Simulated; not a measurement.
# Twisted Ti3C2O2 MXene bilayer, 38.21° (98 atoms): cheaper and dearer calculations compared

One fixed geometry of twisted Ti3C2O2 MXene bilayer, 38.21° (98 atoms) is solved on a ladder of settings. A setting counts as converged where the r.m.s. difference of forces stays under 1 % of the r.m.s. force.

Calculated with an electronic-structure code; Kohn-Sham DFT, PBE+D3(BJ), PAW (set soft_2), plane waves.

Most raw output is cut from this account.

## 1. Starting point

The cell holds 98 atoms: 42 Ti, 28 C and 28 O. Cell: a = 8.043 Å, b = 8.043 Å, c = 30.600 Å, α = 90.0°, β = 90.0°, γ = 120.0°. It derives from Ti3C2O2 (Ti3C2O2 MXene). Ti3C2O2 MXene (a = 3.04 Å) under Ti3C2O2 MXene (a = 3.04 Å), bilayer, commensurate cell of 7 unit cells a layer, twist 38.21 deg; facing planes 2.8 Å apart; 14 Å of vacuum; layers as built, displaced by a Gaussian of 0.01 Å. Regions: layer 1, 49 atoms (21 Ti, 14 C and 14 O); layer 2, 49 atoms (21 Ti, 14 C and 14 O). Vacuum lies along c.

Before any run, some limits are plain. Beside vacuum, support functions can miss their usual error bounds without a warning. The main run has no spin polarisation, so moments on Ti can't form in it, and no Hubbard term.

## 2. Plane-wave single point

This run is the reference for what follows, at a cutoff of 420 eV.

input.yaml reads:

```yaml
crystal:
  lattice:
    - [8.0431, 0.0, 0.0]
    - [-4.02155, 6.96553, 0.0]
    - [0.0, 0.0, 30.6]
  atoms:
    - { symbol: Ti, position: [0.0008, 0.00038, 0.34156] }
    - { symbol: C, position: [0.18897, 0.23984, 0.38295] }
    - { symbol: C, position: [0.2382, 0.04744, 0.30037] }
    - { symbol: Ti, position: [0.23894, 0.04637, 0.42457] }
    - { symbol: Ti, position: [0.18834, 0.23883, 0.25786] }
    - { symbol: O, position: [0.00104, 2.0e-05, 0.45441] }
    - { symbol: O, position: [0.00016, 4.0e-05, 0.2286] }
    - { symbol: Ti, position: [0.14318, 0.42829, 0.34197] }
    - { symbol: C, position: [0.33454, 0.6657, 0.38233] }
    - { symbol: C, position: [0.38019, 0.47359, 0.29998] }
    - { symbol: Ti, position: [0.37985, 0.47633, 0.42485] }
    - { symbol: Ti, position: [0.33204, 0.66284, 0.25812] }
    - { symbol: O, position: [0.14217, 0.42798, 0.45432] }
    - { symbol: O, position: [0.14232, 0.42652, 0.22842] }
    - { symbol: Ti, position: [0.28335, 0.85671, 0.34167] }
    - { symbol: C, position: [0.47747, 0.09506, 0.38272] }
    - { symbol: C, position: [0.52635, 0.90657, 0.29971] }
    - { symbol: Ti, position: [0.52332, 0.90535, 0.4248] }
    - { symbol: Ti, position: [0.47465, 0.0937, 0.25787] }
    - { symbol: O, position: [0.28586, 0.85694, 0.45448] }
    - { symbol: O, position: [0.28855, 0.85816, 0.22875] }
    - { symbol: Ti, position: [0.42804, 0.2872, 0.34158] }
    - { symbol: C, position: [0.61804, 0.52655, 0.38302] }
    - { symbol: C, position: [0.66774, 0.33406, 0.30123] }
    - { symbol: Ti, position: [0.66555, 0.33273, 0.4245] }
    - { symbol: Ti, position: [0.61825, 0.52369, 0.2585] }
    - { symbol: O, position: [0.4274, 0.28497, 0.45451] }
    - { symbol: O, position: [0.42859, 0.28605, 0.22866] }
    - { symbol: Ti, position: [0.57015, 0.71202, 0.3414] }
    - { symbol: C, position: [0.76029, 0.95271, 0.38287] }
    - { symbol: C, position: [0.80905, 0.76098, 0.30015] }
    - { symbol: Ti, position: [0.80925, 0.76148, 0.42493] }
    - { symbol: Ti, position: [0.76072, 0.95132, 0.25852] }
    - { symbol: O, position: [0.57208, 0.71414, 0.45431] }
    - { symbol: O, position: [0.57419, 0.7152, 0.22907] }
    - { symbol: Ti, position: [0.71393, 0.14137, 0.34107] }
    - { symbol: C, position: [0.90477, 0.38007, 0.38269] }
    - { symbol: C, position: [0.95228, 0.189, 0.29964] }
    - { symbol: Ti, position: [0.95178, 0.19082, 0.42516] }
    - { symbol: Ti, position: [0.9061, 0.38189, 0.25846] }
    - { symbol: O, position: [0.71356, 0.14169, 0.45424] }
    - { symbol: O, position: [0.71226, 0.14296, 0.2293] }
    - { symbol: Ti, position: [0.85829, 0.57328, 0.34177] }
    - { symbol: C, position: [0.04736, 0.80893, 0.38305] }
    - { symbol: C, position: [0.09526, 0.61965, 0.30003] }
    - { symbol: Ti, position: [0.09456, 0.6184, 0.42503] }
    - { symbol: Ti, position: [0.04755, 0.80989, 0.258] }
    - { symbol: O, position: [0.85617, 0.56919, 0.45435] }
    - { symbol: O, position: [0.85751, 0.57071, 0.22842] }
    - { symbol: Ti, position: [0.85612, 0.2866, 0.65833] }
    - { symbol: C, position: [0.62054, 0.09764, 0.70046] }
    - { symbol: C, position: [0.66567, 0.33286, 0.61666] }
    - { symbol: Ti, position: [0.66629, 0.33206, 0.74251] }
    - { symbol: Ti, position: [0.61651, 0.09217, 0.57485] }
    - { symbol: O, position: [0.85588, 0.2847, 0.77024] }
    - { symbol: O, position: [0.8581, 0.28797, 0.54584] }
    - { symbol: Ti, position: [0.71489, 0.57192, 0.65898] }
    - { symbol: C, position: [0.4755, 0.38053, 0.70019] }
    - { symbol: C, position: [0.52316, 0.6192, 0.61674] }
    - { symbol: Ti, position: [0.52341, 0.6198, 0.74218] }
    - { symbol: Ti, position: [0.47664, 0.38081, 0.5752] }
    - { symbol: O, position: [0.71371, 0.56965, 0.77157] }
    - { symbol: O, position: [0.71283, 0.5696, 0.54536] }
    - { symbol: Ti, position: [0.4293, 0.14342, 0.65806] }
    - { symbol: C, position: [0.19286, 0.95418, 0.69969] }
    - { symbol: C, position: [0.23627, 0.18875, 0.61712] }
    - { symbol: Ti, position: [0.23799, 0.18888, 0.74105] }
    - { symbol: Ti, position: [0.18853, 0.95151, 0.57508] }
    - { symbol: O, position: [0.42866, 0.14393, 0.77137] }
    - { symbol: O, position: [0.43059, 0.14341, 0.54606] }
    - { symbol: Ti, position: [0.5694, 0.85511, 0.65801] }
    - { symbol: C, position: [0.33401, 0.66836, 0.69985] }
    - { symbol: C, position: [0.37724, 0.90512, 0.61787] }
    - { symbol: Ti, position: [0.38113, 0.90347, 0.74155] }
    - { symbol: Ti, position: [0.3348, 0.66824, 0.57527] }
    - { symbol: O, position: [0.57178, 0.85568, 0.77126] }
    - { symbol: O, position: [0.57227, 0.85766, 0.54653] }
    - { symbol: Ti, position: [0.28497, 0.42956, 0.65865] }
    [... 14 atom lines left out ...]
    - { symbol: C, position: [0.90426, 0.52218, 0.69982] }
    - { symbol: C, position: [0.95162, 0.76277, 0.61691] }
    - { symbol: Ti, position: [0.95278, 0.76412, 0.74103] }
    - { symbol: Ti, position: [0.90578, 0.52408, 0.57502] }
    - { symbol: O, position: [0.14187, 0.71328, 0.77138] }
    - { symbol: O, position: [0.14151, 0.71305, 0.54577] }
kpoints:
  mp_grid: { grid: [2, 2, 1] }
hamiltonian:
  xc: pbe
  dispersion: d3bj
scf:
  occupations: { method: gaussian, width: 0.025 }
output:
  forces: true
  populations: true
  dos:
    method: { smearing: { sigma: 0.15 } }
    de: 0.1
    projected:
      site_lists:
        C: [C]
        O: [O]
        Ti: [Ti]
        layer_1: [0, 1, 2, 3, 4, 5, 6, 7, 8, 9, 10, 11, 12, 13, 14, 15, 16, 17, 18, 19, 20, 21, 22, 23, 24, 25, 26, 27, 28, 29, 30, 31, 32, 33, 34, 35, 36, 37, 38, 39, 40, 41, 42, 43, 44, 45, 46, 47, 48]
        layer_2: [49, 50, 51, 52, 53, 54, 55, 56, 57, 58, 59, 60, 61, 62, 63, 64, 65, 66, 67, 68, 69, 70, 71, 72, 73, 74, 75, 76, 77, 78, 79, 80, 81, 82, 83, 84, 85, 86, 87, 88, 89, 90, 91, 92, 93, 94, 95, 96, 97]
  eigenvalues: true
  write_density: true
  write_potential: true
  volumetric_format: npy
```

Launch:

```sh
> dft run input.yaml --threads 8 --pin off --max-ram 15872MiB --backend cpu --events-out ev --progress --plain --runs-dir out
```

The job ended after 44 s (8 threads of AMD EPYC 9R45 (Zen 5), shared host; peak memory 12 GiB).

The program notes that it cut back its work space to fit the memory limit and the exchange-correlation potential is rough where the density is thin.

Numbers from this run:

| Quantity | Value |
| --- | --- |
| free energy | -128026.7805 eV |
| free energy per atom | -1306.3957 eV/atom |
| SCF cycles | 14 |
| r.m.s. force component | 0.2412 eV/Å |
| longest force | 0.9474 eV/Å |
| Fermi energy | 5.101 eV |
| levels partly filled by over 2 per cent | 7 |
| potential in mid-vacuum, over the Fermi level | 6.048 eV |
| potential 4.5 Å over the upper face | 6.057 eV |
| potential 4.5 Å under the lower face | 6.042 eV |
| spilling of the projection | 0.003375 |

The r.m.s. force component of 0.24 eV/Å sets the scale for the differences below.

## 3. Support functions low

With localised support functions most steps grow linearly with size, though the diagonalisation grows faster unless the density matrix is cut; this run measures error and cost at this size.

This step: Kohn-Sham DFT, PBE+D3(BJ), PAW (set soft_2), localised support functions (low).

input.yaml, the sections that differ from step 2:

```yaml
scf:
  occupations: { method: gaussian, width: 0.025 }
  eigensolver: { kind: { support_functions: { accuracy: low } } }
  mixing: { beta: 0.2 }
  max_iter: 150
output:
  forces: true
# crystal, kpoints, hamiltonian: as in step 2
```

Wall time 2 min (8 threads); peak memory 5.5 GiB; 15 min of CPU time.

The program notes that the band table was not solved further than the SCF left it and it switched symmetry off.

Keys that differ from the reference: support_functions.accuracy = "low", scf.max_iter = 150 and scf.mixing.beta = 0.2.

Forces differ from the reference by 0.87 meV/Å r.m.s., 0.36 % of their size, within a tolerance of 1 %; the energy by -3.9 meV/atom. It took 2 min and 25 cycles; the reference's time can't be set against it, since the two runs asked for unlike analyses.

## 4. RPW86 exchange with PBE correlation+rVV10

The model changes to rPW86 exchange with PBE correlation+rVV10: the semilocal functional is swapped along with the treatment of dispersion, so the differences belong to both.

This step: Kohn-Sham DFT, rPW86 exchange with PBE correlation+rVV10, PAW (set soft_2), plane waves.

input.yaml reads:

```yaml
crystal:
  lattice:
    - [8.0431, 0.0, 0.0]
    - [-4.02155, 6.96553, 0.0]
    - [0.0, 0.0, 30.6]
  atoms:
    [... the 98 atom lines of step 2 ...]
kpoints:
  mp_grid: { grid: [2, 2, 1] }
hamiltonian:
  xc: { exchange: rpw86, correlation: pbe }
  dispersion: rvv10
scf:
  occupations: { method: gaussian, width: 0.025 }
output:
  forces: true
  populations: true
  dos:
    method: { smearing: { sigma: 0.08 } }
    de: 0.1
    projected:
      site_lists:
        C: [C]
        O: [O]
        Ti: [Ti]
        layer_1: [0, 1, 2, 3, 4, 5, 6, 7, 8, 9, 10, 11, 12, 13, 14, 15, 16, 17, 18, 19, 20, 21, 22, 23, 24, 25, 26, 27, 28, 29, 30, 31, 32, 33, 34, 35, 36, 37, 38, 39, 40, 41, 42, 43, 44, 45, 46, 47, 48]
        layer_2: [49, 50, 51, 52, 53, 54, 55, 56, 57, 58, 59, 60, 61, 62, 63, 64, 65, 66, 67, 68, 69, 70, 71, 72, 73, 74, 75, 76, 77, 78, 79, 80, 81, 82, 83, 84, 85, 86, 87, 88, 89, 90, 91, 92, 93, 94, 95, 96, 97]
  eigenvalues: true
```

The job ended after 48 s (8 threads; peak memory 12 GiB; 5.9 min of CPU time).

Keys that differ from the reference: hamiltonian.dispersion = "rvv10", hamiltonian.xc removed, hamiltonian.xc.correlation = "pbe" and hamiltonian.xc.exchange = "rpw86".

Forces differ from the reference by 103 meV/Å r.m.s., 43 % of their size.

## 5. Isolated slab (cell lengthened by the program)

Periodic images along the normal couple through the vacuum; this run cuts them off.

This step: Kohn-Sham DFT, PBE+D3(BJ), PAW (set soft_2), plane waves.

Edit input.yaml of step 4 so:

```diff
@@ -7,2 +7,3 @@
     [... the 98 atom lines of step 2 ...]
+  periodic: [true, true, false]
 kpoints:
@@ -10,4 +11,4 @@
 hamiltonian:
-  xc: { exchange: rpw86, correlation: pbe }
-  dispersion: rvv10
+  xc: pbe
+  dispersion: d3bj
 scf:
@@ -18,3 +19,3 @@
   dos:
-    method: { smearing: { sigma: 0.08 } }
+    method: { smearing: { sigma: 0.1 } }
     de: 0.1
@@ -28 +29,4 @@
   eigenvalues: true
+  write_density: true
+  write_potential: true
+  volumetric_format: npy
```

The job ended after 90 s (8 threads; peak memory 13 GiB).

The program notes that it set the height of the cell itself.

Forces differ from the reference by 0.35 meV/Å r.m.s., 0.14 % of their size; the energy by +0.44 meV/atom. It took 2.0 times the reference's time (shared host, so rough).

Read from the output:

```
free energy                             : -128026.7376 eV
free energy per atom                    : -1306.3953 eV/atom
SCF cycles                              : 14
r.m.s. force component                  : 0.2412 eV/Å
longest force                           : 0.9479 eV/Å
Fermi energy                            : -6.049 eV
levels partly filled by over 2 per cent : 7
potential 4.5 Å over the upper face     : 6.065 eV
potential 4.5 Å under the lower face    : 6.033 eV
spilling of the projection              : 0.003375
```

Length of the force by element:

```csv
element,coordination,atoms,mean length of the force (eV/Å),spread,least,most
C,all,28,0.591,0.179,0.109,0.948
O,all,28,0.221,0.130,0.0544,0.598
Ti,all,42,0.308,0.117,0.113,0.590
```

Löwdin charges by element (they lack the spilled electrons, 0.027 e an atom on average):

| element | coordination | atoms | mean charge (e) | spread | least | most |
| --- | --- | --- | --- | --- | --- | --- |
| C | all | 28 | -0.847 | 0.0023 | -0.852 | -0.844 |
| O | all | 28 | -0.605 | 0.0042 | -0.612 | -0.598 |
| Ti | all | 42 | 1.03 | 0.124 | 0.854 | 1.13 |

By region:

```
 region  atoms  mean length of the force (eV/Å)
layer 1     49                            0.323
layer 2     49                            0.405
```

Density of states as counts of states in windows of 1 eV (from the Fermi level), total and the larger projections:

```csv
from (eV),to (eV),total,layer 1,layer 2,Ti d,O p,C p,C s
-14,-12,0.0,0.0,0.0,0.0,0.0,0.0,0.0
-12,-11,7.0,3.5,3.5,0.2,0.0,0.1,3.1
-11,-10,19.3,9.7,9.6,2.5,0.2,0.5,11.8
-10,-9,29.7,14.7,14.8,6.5,0.2,0.3,20.3
-9,-7,0.0,0.0,0.0,0.0,0.0,0.0,0.0
-7,-6,2.9,1.5,1.5,0.8,1.0,0.7,0.0
-6,-5,50.4,25.0,25.2,12.4,27.7,5.9,0.5
-5,-4,107.4,53.6,53.2,25.2,62.0,14.6,1.0
-4,-3,50.6,25.0,25.1,14.0,18.3,15.4,0.5
-3,-2,65.3,32.5,32.3,23.5,12.8,26.6,0.5
-2,-1,44.5,21.9,22.2,14.5,7.6,20.9,0.3
-1,0,14.6,7.2,7.2,5.1,2.8,6.2,0.0
0,1,23.1,11.4,11.4,16.5,2.9,3.2,0.1
1,2,52.5,26.2,25.8,44.8,3.6,2.9,0.3
```

Between -26 and -14 eV lie 56 more states.

The stored curve holds about 448 of the 784 electrons; the rest, give or take the few that broadening carries across the Fermi level, lie in deeper levels below its range.

The levels nearest the highest filled one (over half full), pooled over k-points and spins:

```
level less the highest filled one (eV)  occupation
                               -0.0188        1.88
                               -0.0116        1.75
                               -0.0087        1.67
                                -0.007        1.62
                               -0.0029        1.49
                                     0        1.38
                                0.0306       0.214
                                 0.424           0
                                 0.427           0
                                 0.428           0
                                 0.436           0
                                 0.444           0
```

Planar average of the electrostatic potential energy along the normal, with the Fermi level as zero, after a running mean with a triangular window 4 Å wide at its base:

| height (Å) | potential energy (eV) |
| --- | --- |
| 0.0 | 6.03 |
| 1.6 | 6.03 |
| 3.3 | 6.03 |
| 4.9 | 5.58 |
| 6.5 | -1.87 |
| 8.2 | -9.02 |
| 9.8 | -8.54 |
| 11.4 | -8.61 |
| 13.1 | -8.59 |
| 14.6 | -0.96 |
| 16.2 | -1.86 |
| 17.8 | -9.03 |
| 19.5 | -8.52 |
| 21.1 | -8.57 |
| 22.7 | -8.66 |
| 24.4 | 0.22 |
| 26.0 | 5.91 |
| 27.6 | 6.06 |
| 29.3 | 6.07 |
| 30.9 | 6.07 |
| 32.5 | 6.07 |
| 34.2 | 6.07 |
| 35.8 | 6.07 |
| 37.4 | 6.07 |
| 39.1 | 6.07 |
| 40.7 | 6.07 |
| 42.3 | 6.06 |
| 43.8 | 6.05 |
| 45.5 | 6.03 |
| 47.1 | 6.03 |
| 48.7 | 6.03 |
| 50.4 | 6.03 |
| 52.0 | 6.03 |
| 53.6 | 6.03 |
| 55.3 | 6.03 |
| 56.9 | 6.03 |

## 6. Functional revPBE+D3(BJ)

This functional strengthens the gradient correction of exchange, which tends to weaken binding against PBE. Besides, the parameters of the dispersion term change with the functional.

This step: Kohn-Sham DFT, revPBE+D3(BJ), PAW (set soft_2), plane waves.

Edit input.yaml of step 5 so:

```diff
@@ -7,3 +7,2 @@
     [... the 98 atom lines of step 2 ...]
-  periodic: [true, true, false]
 kpoints:
@@ -11,3 +10,3 @@
 hamiltonian:
-  xc: pbe
+  xc: revpbe
   dispersion: d3bj
@@ -17,5 +16,5 @@
   forces: true
-  populations: true
+  populations: intrinsic
   dos:
-    method: { smearing: { sigma: 0.1 } }
+    method: { smearing: { sigma: 0.15 } }
     de: 0.1
@@ -29,4 +28 @@
   eigenvalues: true
-  write_density: true
-  write_potential: true
-  volumetric_format: npy
```

Elapsed: 37 s, on 8 threads; peak memory 13 GiB; 4.6 min of CPU time.

Forces differ from the reference by 60 meV/Å r.m.s., 25 % of their size.

## 7. Functional RPBE+D3(BJ)

This step: Kohn-Sham DFT, RPBE+D3(BJ), PAW (set soft_2), plane waves.

Edit input.yaml of step 6 so:

```diff
@@ -10,3 +10,3 @@
 hamiltonian:
-  xc: revpbe
+  xc: rpbe
   dispersion: d3bj
@@ -18,3 +18,3 @@
   dos:
-    method: { smearing: { sigma: 0.15 } }
+    method: { smearing: { sigma: 0.08 } }
     de: 0.1
```

Elapsed: 39 s, on 8 threads; peak memory 12 GiB; 4.8 min of CPU time.

Forces differ from the reference by 426 meV/Å r.m.s., 177 % of their size.

## 8. Cutoff 600 eV

A higher cutoff tests whether the basis of the reference is converged. It goes from 420 to 600 eV.

This step: Kohn-Sham DFT, PBE+D3(BJ), PAW (set soft_2), plane waves.

Edit input.yaml of step 7 so:

```diff
@@ -10,3 +10,3 @@
 hamiltonian:
-  xc: rpbe
+  xc: pbe
   dispersion: d3bj
@@ -16,5 +16,5 @@
   forces: true
-  populations: intrinsic
+  populations: true
   dos:
-    method: { smearing: { sigma: 0.08 } }
+    method: { smearing: { sigma: 0.15 } }
     de: 0.1
@@ -28 +28,3 @@
   eigenvalues: true
+basis:
+  ecutwfc: "600 eV"
```

The job ended after 63 s (8 threads; peak memory 12 GiB).

Forces differ from the reference by 0.82 meV/Å r.m.s., 0.34 % of their size, within a tolerance of 1 %; the energy by -3.2 meV/atom. It took 63 s and 14 cycles; the reference's time can't be set against it, since the two runs asked for unlike analyses.

## 9. A run with a doubtful setting

The input is spoilt on purpose; the run shows how that looks.

input.yaml, the sections that differ from step 8:

```yaml
kpoints:
  mp_grid: { grid: [1, 1, 1] }
scf:
  occupations: { method: gaussian, width: 0.025 }
  max_iter: 80
output:
  forces: true
# crystal, hamiltonian: as in step 8
# basis: removed
```

It took 5.9 s on 8 threads; peak memory 2.5 GiB.

The run converged on the changed input; its numbers don't describe the system as set up.

The change made on purpose: kpoints.mp_grid.grid = [1, 1, 1].

How far it lies from the reference, the plane-wave single point:

```
r.m.s. difference of force components : 234.9 meV/Å
longest difference of force vectors   : 678.9 meV/Å
force difference over r.m.s. force    : 97.39 %
```

## 10. What each setting buys

Differences are against the plane-wave reference (Kohn-Sham DFT, PBE+D3(BJ), PAW (set soft_2), plane waves), whose r.m.s. force component is 0.241 eV/Å. Energies are set beside the reference only for runs with its functional, potentials and electron count. Times are for 8 threads of AMD EPYC 9R45 (Zen 5), shared host. The reference's time includes the DOS and grids, which some other runs skip.

```
                                           run  Δ force, r.m.s. (meV/Å)  share of r.m.s. force (%)  Δ energy (meV/atom)  cycles   time  host memory (GiB)
                                     reference                        -                          -                    -      14   44 s                 12
                         support functions low                    0.874                      0.362                -3.93      25  2 min                5.5
     rPW86 exchange with PBE correlation+rVV10                      103                       42.7                    -      15   48 s                 12
isolated slab (cell lengthened by the program)                    0.348                      0.144                0.438      14   90 s                 13
                      functional revPBE+D3(BJ)                     60.0                       24.9                    -      13   37 s                 13
                        functional RPBE+D3(BJ)                      426                        177                    -      14   39 s                 12
                                 cutoff 600 eV                    0.825                      0.342                -3.25      14   63 s                 12
```

(Part 1 of 2 ends here.)

[Logs are printed without paths, hosts, clocks, repeated set-up lines and the standing remarks that a program may print on its own settings, such as how far it seeks lower states.]

[Hosts, paths, dates, database ids (printed as entryN), source tags and the programs' standing remarks are cut or masked in the printed files.]
